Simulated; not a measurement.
Two G0W0 runs on WSe2 (2H monolayer).

The cell holds 3 atoms: 1 W and 2 Se. Its edges and angles: a = 3.285 Å, b = 3.285 Å, c = 29.900 Å, α = 90.0°, β = 90.0°, γ = 120.0°. Vacuum lies along c.

```
W Se
1.0
     3.28502    0.00000    0.00000
    -1.64251    2.84491    0.00000
     0.00000    0.00000   29.90000
W Se
1 2
Direct
  0.33333 0.66667 0.50000
  0.66667 0.33333 0.55635
  0.66667 0.33333 0.44365
```

The structure was relaxed with PBE-D3(BJ). The runs that relaxed it are not among those shown. Spin-orbit coupling is left out unless a run names it. PAW set soft_1, made with PBE.

The first (start PBE, 9×9×1 mesh, 541 empty bands, screening to 90 eV; 1 × NVIDIA H100 80GB HBM3 (shared by 6 runs) with 3 threads of AMD EPYC 7R13 (Zen 3), shared host) gave, on its mesh: starting gap 1.67 eV, G0W0 gap 2.41 eV, mean of 1 + 4πα/V (set by the cell height) 3.02, 85 s.

The second gave: starting gap 1.67 eV, G0W0 gap 2.38 eV, mean of 1 + 4πα/V (set by the cell height) 3.08, 52 s.

Question: What was changed in the input? Choose among start, files, mesh, bands and cutoff, frequency model or another key.

Changed: empty bands from 541 to 224 and screening cutoff (eV) from 90.0 to 50. The starting gap stayed, which rules out the functional and points to the GW step. Other changes could give like numbers; this is the one that was made.

Limits: not at the basis limit; coarse mesh for a sheet; no spin-orbit coupling.

[Paths, hosts, dates, memory and timing lines, banners, echoed tables and standing remarks are left out of the program output.]

[Logs are printed without paths, hosts, clocks, repeated set-up lines and the standing remarks that a program may print on its own settings, such as how far it seeks lower states.]

[Runs of the session that timed out or met a known fault of the program may be left out.]

[Cells called generated may have been cut or substituted from an entry of the Crystallography Open Database or the Materials Project.]

[Hosts, paths, dates, database ids (printed as entryN), source tags and the programs' standing remarks are cut or masked in the printed files.]
